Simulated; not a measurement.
# Se on Al(111), fcc start, 2x2 cell: work function, bands and core levels, part 3 of 4

Wanted: core-level shifts and unfolded surface bands for Se on Al(111), fcc start, 2x2 cell.

DFT, PBE, plane-wave PAW, default files, scalar-relativistic.

So far, work function, upper face (eV): step 2 (the clean face) 4.02; step 3 (relaxation) 4.42.

## (4) Bands by layer (continued)

A(k,E), total over k along the path and E. Zero: Fermi level.

Ten even steps from '_' (0.01 eV⁻¹) to '@' (3.13 eV⁻¹), each cell a mean:
```
::--++::====**==..__....::........--==..--::....::++======::
--++--::++****::::::__..______::----::::::..::----==++++==--
++==::==--++++____..--========::..::--==::::..--::==**----++
++--++==++##::________..__________..==--..::::::::::--==++++
--==++++++==--..__________________..::::==::--......==--==--
::++====##==__....______________..::--==..--::--::--======::
==::--##==......::::________....::....::--::::::--====--::==
::--++====..______..--------::::..____------::==--::::++--..
**++==##..::..______..........________::--::--........--****
++**@@==..__....__________________..::::==--::::..::--++**++
##%%++::::..__....________________....__::::::------::--++##
####==..............__________........::--++::::::--====####
@@**::--............::..........__....__..--++==++==::==**@@
@@--::..::........::::::----::..::......::--====----++++##@@
..==::::..::____..................____::::::==++++********..
..::::::....--..__________________..::::__::==**++++%%**::..
__::==..::____--::______________..--..__..::--@@@@%%--______
____::--..::____::==--..__..::==--______--::::....__________
____....::::::______..--==--::________--..::--______________
______==::..::::__________________..--....--..______________
______..==::__::::______________..--....==::________________
________..--::__::==..______..----____--::__________________
```
Columns: k along the path (Å⁻¹) from 0 to 3.47; rows upwards: E (eV) from -7.7 to 3.7.

A(k,E), top over k along the path and E. Zero: Fermi level.

Values in eV⁻¹, 12 rows by 16 columns, each cell a mean:
```
0.32 0.35 0.49 0.52 0.24 0.16 0.31 0.21 0.28 0.38 0.29 0.22 0.25 0.37 0.45 0.35
0.42 0.40 0.49 0.31 0.11 0.23 0.24 0.28 0.15 0.23 0.32 0.26 0.27 0.33 0.42 0.39
0.34 0.43 0.48 0.22 0.12 0.08 0.08 0.06 0.07 0.15 0.30 0.21 0.18 0.22 0.38 0.40
0.32 0.42 0.31 0.11 0.19 0.16 0.09 0.12 0.22 0.16 0.23 0.27 0.31 0.31 0.36 0.27
0.48 0.42 0.22 0.16 0.08 0.17 0.26 0.23 0.11 0.08 0.21 0.30 0.22 0.19 0.31 0.54
0.60 0.51 0.21 0.12 0.12 0.07 0.07 0.07 0.08 0.16 0.20 0.23 0.25 0.29 0.37 0.48
0.61 0.32 0.20 0.22 0.19 0.15 0.10 0.12 0.19 0.19 0.23 0.43 0.38 0.41 0.42 0.66
0.57 0.33 0.27 0.14 0.21 0.25 0.28 0.27 0.22 0.17 0.26 0.37 0.42 0.45 0.64 0.64
0.32 0.36 0.25 0.32 0.13 0.11 0.13 0.12 0.10 0.23 0.19 0.32 0.65 0.74 0.52 0.29
0.05 0.29 0.23 0.09 0.23 0.24 0.19 0.22 0.27 0.15 0.22 0.29 0.38 0.23 0.12 0.04
0.04 0.11 0.27 0.26 0.07 0.06 0.09 0.08 0.05 0.16 0.21 0.24 0.04 0.03 0.03 0.04
0.01 0.02 0.19 0.17 0.26 0.15 0.01 0.05 0.23 0.18 0.23 0.09 0.01 0.01 0.02 0.02
```
Columns: k along the path (Å⁻¹) from 0 to 3.47; rows upwards: E (eV) from -7.7 to 3.7.

A(k,E), middle over k along the path and E. Zero: Fermi level.

Ten even steps from '_' (0.00 eV⁻¹) to '@' (1.46 eV⁻¹), each cell a mean:
```
....--..::::----__________________::::......__....--::::::..
..--::..::--++......____________..::......__....::::----::..
--::..::::--==______............__..::::..........----::..::
--..--::::==..______________________::::__............::----
..::----::--..______________________....::....____..--..::::
..--::::++--______________________..::::..::........--::::..
::....--==..______..____________..____..::......::::::::..::
....::--==__________............______--..::..::....::==....
--::::**......________________________......::__..__..::==--
----##--____..______________________....--..........::--==--
==**++....______________________________........::......--==
==**--____________..____________..____..::==......::::--====
##++....____________..______..____________::--::--::..::::**
%%....__..________............__..______..::::::..::::::++@@
..--....__..__________________________......--::::::::++**..
__..__..____..______________________....__..--::::--%%##..__
__::::__..____....________________..____......@@@@@@--______
____::......____..::..______..::..______::__......__________
____::..__....______..::::::..________::____--______________
______==____....____________________::____--..______________
______..--____....________________::____::::________________
________::::____..::..________::::____..::..________________
```
Columns: k along the path (Å⁻¹) from 0 to 3.47; rows upwards: E (eV) from -7.7 to 3.7.

A(k,E), bottom over k along the path and E. Zero: Fermi level.

Values in eV⁻¹, 12 rows by 16 columns, each cell a mean:
```
0.57 0.48 0.59 0.71 0.33 0.13 0.09 0.08 0.24 0.50 0.38 0.33 0.29 0.57 0.57 0.58
0.69 0.47 0.66 0.50 0.14 0.36 0.43 0.42 0.23 0.31 0.41 0.36 0.35 0.52 0.68 0.66
0.50 0.64 0.81 0.35 0.11 0.05 0.06 0.05 0.06 0.25 0.45 0.30 0.31 0.35 0.71 0.60
0.47 0.75 0.60 0.13 0.27 0.22 0.07 0.12 0.28 0.22 0.38 0.39 0.53 0.55 0.53 0.38
0.66 0.76 0.29 0.16 0.08 0.21 0.36 0.32 0.13 0.08 0.35 0.49 0.33 0.26 0.48 0.73
0.92 0.69 0.23 0.14 0.12 0.05 0.04 0.04 0.07 0.18 0.23 0.43 0.38 0.42 0.47 0.76
1.03 0.31 0.17 0.22 0.18 0.15 0.07 0.10 0.17 0.17 0.23 0.46 0.41 0.40 0.48 1.04
0.47 0.23 0.22 0.14 0.21 0.26 0.32 0.30 0.25 0.17 0.20 0.36 0.56 0.65 0.88 0.67
0.17 0.35 0.18 0.29 0.11 0.05 0.05 0.05 0.05 0.23 0.19 0.28 0.73 0.82 0.51 0.08
0.04 0.35 0.24 0.10 0.30 0.37 0.28 0.32 0.38 0.17 0.19 0.31 0.41 0.21 0.04 0.02
0.01 0.14 0.35 0.27 0.07 0.07 0.17 0.12 0.04 0.17 0.26 0.34 0.05 0.02 0.01 0.01
0.01 0.01 0.32 0.24 0.30 0.18 0.02 0.06 0.28 0.21 0.33 0.17 0.01 0.01 0.01 0.01
```
Columns: k along the path (Å⁻¹) from 0 to 3.47; rows upwards: E (eV) from -7.7 to 3.7.

Peaks of A(k,E) at the labelled points: for each region the eleven nearest the zero at most, each over 6 % of that point's highest, less those above the energy where the solved bands run out; weight and spread sum the levels within three half widths or 0.3 eV, so near peaks share levels. Peaks of the spectral function, the first 40 of 127 rows:

| point | weight on | E (eV) | A (1/eV) | weight near the peak | rms spread of levels (eV) |
| --- | --- | --- | --- | --- | --- |
| K | total | -2.82 | 4.444 | 2.072 | 0.13 |
| K | total | -2.46 | 2.359 | 0.503 | 0 |
| K | total | -1.96 | 5.297 | 2.223 | 0.069 |
| K | total | -0.96 | 4.4 | 1.369 | 0.022 |
| K | total | -0.5 | 2.64 | 0.746 | 0 |
| K | total | 0.54 | 3.546 | 1.088 | 0.003 |
| K | total | 1.44 | 1.808 | 0.499 | 0.019 |
| K | total | 1.84 | 2.702 | 0.727 | 0 |
| K | total | 2.22 | 3.115 | 1.16 | 0.065 |
| K | total | 2.58 | 1.039 | 0.74 | 0.133 |
| K | total | 3.02 | 1.866 | 0.581 | 0.042 |
| K | top | -3.18 | 1.993 | 0.736 | 0.055 |
| K | top | -2.8 | 0.872 | 0.406 | 0.138 |
| K | top | -2.46 | 0.677 | 0.152 | 0 |
| K | top | -2.04 | 1.373 | 0.56 | 0.075 |
| K | top | -0.96 | 1.811 | 0.59 | 0.027 |
| K | top | -0.5 | 0.532 | 0.134 | 0 |
| K | top | 0.54 | 1.069 | 0.328 | 0.004 |
| K | top | 1.44 | 0.642 | 0.186 | 0.018 |
| K | top | 1.84 | 0.598 | 0.15 | 0 |
| K | top | 2.22 | 0.889 | 0.331 | 0.068 |
| K | top | 3.04 | 0.486 | 0.148 | 0.039 |
| K | middle | -3.12 | 3.073 | 1.417 | 0.123 |
| K | middle | -2.84 | 1.567 | 0.909 | 0.126 |
| K | middle | -2.48 | 0.429 | 0.057 | 0 |
| K | middle | -1.9 | 1.417 | 0.57 | 0.067 |
| K | middle | -0.96 | 1.301 | 0.4 | 0.019 |
| K | middle | -0.5 | 0.679 | 0.188 | 0 |
| K | middle | 0.54 | 1.027 | 0.316 | 0.003 |
| K | middle | 1.44 | 0.435 | 0.114 | 0.018 |
| K | middle | 1.84 | 0.859 | 0.241 | 0 |
| K | middle | 2.28 | 0.833 | 0.295 | 0.061 |
| K | middle | 3.02 | 0.32 | 0.093 | 0.039 |
| K | bottom | -3.14 | 1.487 | 0.49 | 0.05 |
| K | bottom | -2.82 | 2.025 | 0.755 | 0.111 |
| K | bottom | -2.46 | 1.255 | 0.295 | 0 |
| K | bottom | -1.96 | 2.742 | 1.091 | 0.062 |
| K | bottom | -0.96 | 1.287 | 0.378 | 0.017 |
| K | bottom | -0.48 | 1.43 | 0.423 | 0 |
| K | bottom | 0.52 | 1.45 | 0.444 | 0.002 |

The DOS has structure finer than the step of the table below, so its rows give means over 0.5 eV, whole bins alone (the curve runs from -15.5 to 3.52 eV). Peaks (eV: height): total -3.08: 8.47, -1.98: 8.48, 0.93: 9.05, 2.42: 10.0; Al 3p -1.98: 6.01, 0.42: 5.25, 0.93: 5.39, 2.42: 5.99; Al 3s 0.42: 2.26, 0.93: 2.71, 2.02: 2.38, 2.42: 2.64; Se 4p -3.58: 1.31, -3.17: 1.58, -2.17: 0.952, -1.27: 0.526; Se 4s -13.47: 5.18.

DOS against E, zero at the Fermi level; means over each step; values in states/eV/cell:

| E (eV) | total | Al 3p | Al 3s | Se 4p | Se 4s |
| --- | --- | --- | --- | --- | --- |
| -14.5 | 0 | 0 | 0 | 0 | 0 |
| -14.0 | 0.0946 | 0.0171 | 0.00687 | 8.1e-4 | 0.0697 |
| -13.5 | 3.81 | 0.712 | 0.253 | 0.0318 | 2.81 |
| -13.0 | 0.0923 | 0.0177 | 0.00563 | 7.5e-4 | 0.0681 |
| -12.5 | 0 | 0 | 0 | 0 | 0 |
| -12.0 | 0 | 0 | 0 | 0 | 0 |
| -11.5 | 0 | 0 | 7.3e-6 | 0 | 0 |
| -11.0 | 0.186 | 0.0431 | 0.141 | 2.3e-4 | 0.00140 |
| -10.5 | 1.16 | 0.415 | 0.732 | 0.00168 | 0.00803 |
| -10.0 | 1.28 | 0.646 | 0.619 | 0.00257 | 0.00801 |
| -9.5 | 2.29 | 1.24 | 1.01 | 0.00988 | 0.0267 |
| -9.0 | 2.55 | 1.51 | 0.996 | 0.0143 | 0.0239 |
| -8.5 | 2.50 | 1.56 | 0.894 | 0.0173 | 0.0174 |
| -8.0 | 3.27 | 1.98 | 1.20 | 0.0388 | 0.0393 |
| -7.5 | 3.85 | 2.36 | 1.37 | 0.0611 | 0.0408 |
| -7.0 | 3.98 | 2.50 | 1.33 | 0.0862 | 0.0434 |
| -6.5 | 3.85 | 2.43 | 1.23 | 0.118 | 0.0410 |
| -6.0 | 4.27 | 2.57 | 1.43 | 0.197 | 0.0442 |
| -5.5 | 5.71 | 3.12 | 2.06 | 0.398 | 0.0739 |
| -5.0 | 5.80 | 3.15 | 1.88 | 0.634 | 0.0678 |
| -4.5 | 5.92 | 3.33 | 1.65 | 0.829 | 0.0435 |
| -4.0 | 6.49 | 3.73 | 1.55 | 1.11 | 0.0262 |
| -3.5 | 6.30 | 3.69 | 1.31 | 1.19 | 0.0222 |
| -3.0 | 7.83 | 4.81 | 1.65 | 1.24 | 0.0149 |
| -2.5 | 6.55 | 4.23 | 1.39 | 0.815 | 0.00533 |
| -2.0 | 7.49 | 5.15 | 1.42 | 0.779 | 0.00456 |
| -1.5 | 5.31 | 3.38 | 1.40 | 0.386 | 0.00415 |
| -1.0 | 6.86 | 4.43 | 1.78 | 0.434 | 0.00443 |
| -0.5 | 6.92 | 4.33 | 1.95 | 0.352 | 0.00740 |
| 0.0 | 6.81 | 4.30 | 1.95 | 0.207 | 0.0119 |
| 0.5 | 7.46 | 4.69 | 2.04 | 0.284 | 0.0166 |
| 1.0 | 8.17 | 4.98 | 2.32 | 0.255 | 0.0203 |
| 1.5 | 7.24 | 4.43 | 1.98 | 0.205 | 0.0190 |
| 2.0 | 7.84 | 4.62 | 2.15 | 0.268 | 0.0226 |
| 2.5 | 9.31 | 5.58 | 2.39 | 0.224 | 0.0284 |
| 3.0 | 9.16 | 5.59 | 2.04 | 0.226 | 0.0360 |

Simulated valence spectra by photon energy, shown to 13 eV, since a deeper line would dwarf them at some energies; the 100 % can be that line's tail at the edge; this run's widths, added to any smearing of the DOS itself: Gaussian 0.1 eV, Lorentzian 0.05 eV plus 0.05 an eV of depth. The intensity by binding energy, zero at the Fermi level; values in % of the maximum within 13 eV:

| binding energy (eV) | 21.2 eV | 60 eV | 900 eV | 1486.7 eV | 9251.7 eV |
| --- | --- | --- | --- | --- | --- |
| -1.0 | 0.871 | 1.45 | 1.25 | 1.24 | 1.39 |
| -0.5 | 1.39 | 2.48 | 2.08 | 2.05 | 2.22 |
| 0.0 | 16.0 | 41.1 | 31.3 | 30.2 | 31.5 |
| 0.5 | 38.3 | 77.5 | 62.4 | 60.7 | 62.1 |
| 1.0 | 42.0 | 79.0 | 62.3 | 60.4 | 60.4 |
| 1.5 | 37.1 | 63.7 | 52.4 | 51.2 | 51.6 |
| 2.0 | 66.9 | 95.3 | 77.1 | 74.8 | 71.6 |
| 2.5 | 67.6 | 83.3 | 74.6 | 73.5 | 72.0 |
| 3.0 | 93.0 | 98.3 | 95.5 | 95.2 | 94.6 |
| 3.5 | 88.0 | 83.3 | 87.0 | 87.4 | 88.5 |
| 4.0 | 82.7 | 86.9 | 86.9 | 87.2 | 89.7 |
| 4.5 | 64.8 | 79.2 | 76.4 | 76.7 | 82.4 |
| 5.0 | 51.8 | 75.5 | 70.9 | 71.3 | 80.5 |
| 5.5 | 37.5 | 70.1 | 62.4 | 62.4 | 72.9 |
| 6.0 | 23.7 | 54.9 | 44.9 | 44.4 | 51.5 |
| 6.5 | 17.4 | 48.4 | 37.6 | 36.9 | 43.3 |
| 7.0 | 14.7 | 47.0 | 36.0 | 35.3 | 42.0 |
| 7.5 | 12.4 | 44.2 | 33.9 | 33.3 | 40.0 |
| 8.0 | 9.82 | 37.9 | 29.2 | 28.7 | 35.0 |
| 8.5 | 7.36 | 30.6 | 23.3 | 22.8 | 27.5 |
| 9.0 | 6.54 | 28.5 | 22.5 | 22.2 | 27.5 |
| 9.5 | 5.44 | 24.3 | 20.3 | 20.3 | 26.0 |
| 10.0 | 3.70 | 16.6 | 14.8 | 14.9 | 19.6 |
| 10.5 | 2.78 | 12.6 | 12.4 | 12.7 | 17.7 |
| 11.0 | 1.35 | 6.49 | 6.79 | 7.19 | 11.8 |
| 11.5 | - | 4.16 | 4.69 | 5.21 | 11.0 |
| 12.0 | - | 4.66 | 5.80 | 6.70 | 16.3 |
| 12.5 | - | 7.94 | 10.6 | 12.5 | 32.8 |

Maxima picked by a test of local sharpness, so broad peaks and shoulders can be missing; peaks within 0.45 eV of a curve's cut are left out. Valence peaks, by row:

| photon energy (eV) | binding energy (eV) | height (% of the maximum within 13 eV) | main shell | its share (%) |
| --- | --- | --- | --- | --- |
| 21.2 | 3.6 | 89.69 | Se 4p | 88.35 |
| 21.2 | 3.15 | 100 | Se 4p | 87.75 |
| 21.2 | 2.2 | 72.87 | Se 4p | 82.88 |
| 21.2 | 1.2 | 47.35 | Se 4p | 73.46 |
| 21.2 | 0.7 | 42.22 | Se 4p | 69.62 |
| 60 | 13.5 | 52.96 | Se 4s | 80.51 |
| 60 | 4.75 | 80.67 | Al 3p | 48.26 |
| 60 | 3.9 | 87.94 | Al 3p | 49.35 |
| 60 | 3.1 | 100 | Al 3p | 50.76 |
| 60 | 2.05 | 96.35 | Al 3p | 61.02 |
| 60 | 1.15 | 83.04 | Al 3p | 61.47 |
| 60 | 0.7 | 80.11 | Al 3p | 59.68 |
| 60 | 0.25 | 77.49 | Al 3p | 60.62 |
| 900 | 13.5 | 74.21 | Se 4s | 93.78 |
| 900 | 3.65 | 89.38 | Se 4p | 58.83 |
| 900 | 3.1 | 100 | Se 4p | 57.95 |
| 900 | 2.15 | 79.66 | Se 4p | 49.83 |
| 900 | 1.15 | 65.72 | Al 3s | 41.83 |
| 900 | 0.65 | 64.56 | Al 3s | 46.78 |
| 1487 | 13.5 | 88.86 | Se 4s | 95.28 |
| 1487 | 3.65 | 89.89 | Se 4p | 61.65 |
| 1487 | 3.1 | 100 | Se 4p | 61.07 |
| 1487 | 2.15 | 77.86 | Se 4p | 53.72 |
| 1487 | 1.15 | 63.79 | Al 3s | 45.47 |
| 1487 | 0.65 | 62.87 | Al 3s | 50.63 |
| 9252 | 13.5 | 241.5 | Se 4s | 98.42 |
| 9252 | 7.65 | 40.51 | Al 3s | 67.49 |
| 9252 | 4.75 | 82.86 | Al 3s | 45.57 |
| 9252 | 3.7 | 91.34 | Se 4p | 58.28 |
| 9252 | 3.15 | 100 | Se 4p | 59.96 |
| 9252 | 2.2 | 75.13 | Se 4p | 54.93 |
| 9252 | 1.15 | 63.51 | Al 3s | 57.41 |
| 9252 | 0.65 | 63.86 | Al 3s | 62.47 |

The planar mean, electrostatic potential oscillates, so the rows of the table below give means over windows of 1 Å about each position, cut where the curve ends. Its maxima inside the range that stand out by 2 % of the span (Å: eV): 8.7: -0.520, 11.0: -0.749, 13.2: -0.641. Its minima: 7.5: -7.29, 9.9: -7.44, 12.1: -7.43, 14.4: -7.44.

From the Fermi level. Planar mean, electrostatic potential against z; means over each step:

| z (Å) | planar mean, electrostatic potential (eV) |
| --- | --- |
| 0 | 4.22 |
| 1 | 4.10 |
| 2 | 4.05 |
| 3 | 4.05 |
| 4 | 4.04 |
| 5 | 3.91 |
| 6 | 2.46 |
| 7 | -5.02 |
| 8 | -5.25 |
| 9 | -3.13 |
| 10 | -6.83 |
| 11 | -2.24 |
| 12 | -6.91 |
| 13 | -2.98 |
| 14 | -5.50 |
| 15 | -5.22 |
| 16 | 0.141 |
| 17 | 2.30 |
| 18 | 4.25 |
| 19 | 4.42 |
| 20 | 4.43 |
| 21 | 4.43 |
| 22 | 4.43 |
| 23 | 4.36 |

Shapes are the site's partial DOS without matrix elements, which overweights lines from ligand s bands. Intensity against emission energy less the core level's binding energy, zero at the Fermi level; read off at these points; 7 of 10 lines; values in % of the unpolarised maximum:

| emission energy less the core level's binding energy (eV) | Se K-beta valence | Se K-beta valence, E along x | Se K-beta valence, E along y | Se K-beta valence, E along z | Se L3-N1 | Al K-beta | Al K-beta, E along x |
| --- | --- | --- | --- | --- | --- | --- | --- |
| -15.00 | 2.34 | 1.99 | 1.99 | 3.03 | 25.2 | 1.47 | 1.43 |
| -14.50 | 2.64 | 2.18 | 2.18 | 3.56 | 43.7 | 2.19 | 2.08 |
| -14.00 | 2.99 | 2.40 | 2.40 | 4.15 | 76.2 | 3.94 | 3.63 |
| -13.50 | 3.31 | 2.66 | 2.66 | 4.62 | 99.7 | 5.93 | 5.42 |
| -13.00 | 3.60 | 2.96 | 2.96 | 4.86 | 76.8 | 4.47 | 4.18 |
| -12.50 | 3.89 | 3.32 | 3.32 | 5.01 | 44.2 | 3.26 | 3.18 |
| -12.00 | 4.27 | 3.76 | 3.76 | 5.29 | 25.7 | 3.29 | 3.28 |
| -11.50 | 4.79 | 4.28 | 4.28 | 5.81 | 16.5 | 4.21 | 4.22 |
| -11.00 | 5.50 | 4.94 | 4.94 | 6.59 | 11.7 | 6.67 | 6.64 |
| -10.50 | 6.42 | 5.77 | 5.77 | 7.70 | 9.27 | 11.5 | 11.7 |
| -10.00 | 7.62 | 6.83 | 6.83 | 9.20 | 8.08 | 17.5 | 18.1 |
| -9.50 | 9.19 | 8.19 | 8.19 | 11.2 | 7.65 | 24.9 | 25.1 |
| -9.00 | 11.2 | 9.96 | 9.96 | 13.7 | 7.37 | 31.0 | 32.2 |
| -8.50 | 13.9 | 12.3 | 12.3 | 17.0 | 7.31 | 35.8 | 38.2 |
| -8.00 | 17.3 | 15.3 | 15.3 | 21.4 | 7.79 | 42.5 | 44.0 |
| -7.50 | 21.9 | 19.3 | 19.3 | 26.9 | 8.22 | 48.5 | 50.2 |
| -7.00 | 27.8 | 24.7 | 24.7 | 33.9 | 8.41 | 52.0 | 55.7 |
| -6.50 | 35.6 | 32.0 | 32.0 | 42.7 | 8.64 | 54.6 | 60.3 |
| -6.00 | 45.7 | 41.9 | 41.9 | 53.5 | 9.24 | 58.5 | 65.0 |
| -5.50 | 58.1 | 54.4 | 54.4 | 65.5 | 9.95 | 64.6 | 71.4 |
| -5.00 | 71.7 | 69.2 | 69.2 | 76.7 | 9.49 | 69.4 | 76.9 |
| -4.50 | 84.7 | 84.1 | 84.1 | 85.7 | 7.91 | 73.8 | 81.9 |
| -4.00 | 94.8 | 96.3 | 96.3 | 91.8 | 6.25 | 79.7 | 85.9 |
| -3.58 | 99.4 | 102 | 102 | 93.7 | 5.13 | 84.3 | 85.5 |
| -3.50 | 99.8 | 103 | 103 | 93.6 | 4.95 | 85.4 | 85.6 |
| -3.38 | 100.0 | 103 | 103 | 93.2 | 4.67 | 87.4 | 86.3 |
| -3.28 | 99.9 | 103 | 103 | 92.6 | 4.44 | 89.7 | 87.7 |
| -3.00 | 98.1 | 102 | 102 | 89.6 | 3.77 | 95.0 | 92.3 |
| -2.50 | 90.6 | 95.4 | 95.4 | 81.1 | 2.76 | 95.6 | 93.2 |
| -2.00 | 79.8 | 84.1 | 84.1 | 71.0 | 2.19 | 99.1 | 99.0 |
| -1.50 | 67.9 | 71.1 | 71.1 | 61.3 | 1.88 | 86.0 | 84.2 |
| -1.00 | 56.3 | 58.2 | 58.2 | 52.3 | 1.73 | 90.6 | 85.3 |
| -0.50 | 45.0 | 45.7 | 45.7 | 43.1 | 1.68 | 85.5 | 78.5 |
| 0.00 | 34.1 | 34.2 | 34.2 | 33.2 | 1.40 | 51.1 | 45.2 |
| 0.50 | 25.0 | 25.0 | 25.0 | 24.4 | 0.955 | 14.0 | 12.6 |
| 1.00 | 18.4 | 18.5 | 18.5 | 17.9 | 0.725 | 6.74 | 6.33 |

The run (SCF, states at listed k-points, fields at the nuclei and DOS, PBE, Al16Se, 17 atoms, k-mesh 12×12×1, cutoff 420 eV) took 57 s on 4 threads of Arm Neoverse V2, shared host.

[end of part 3 of 4]

[Logs are printed without paths, hosts, clocks, repeated set-up lines and the standing remarks that a program may print on its own settings, such as how far it seeks lower states.]

[Hosts, paths, dates, database ids (printed as entryN), source tags and the programs' standing remarks are cut or masked in the printed files.]

[Maps of the electrostatic potential energy from the program leave out the sawtooth potential of an applied field or a dipole correction, so their vacuum need not be flat; work functions include it.]
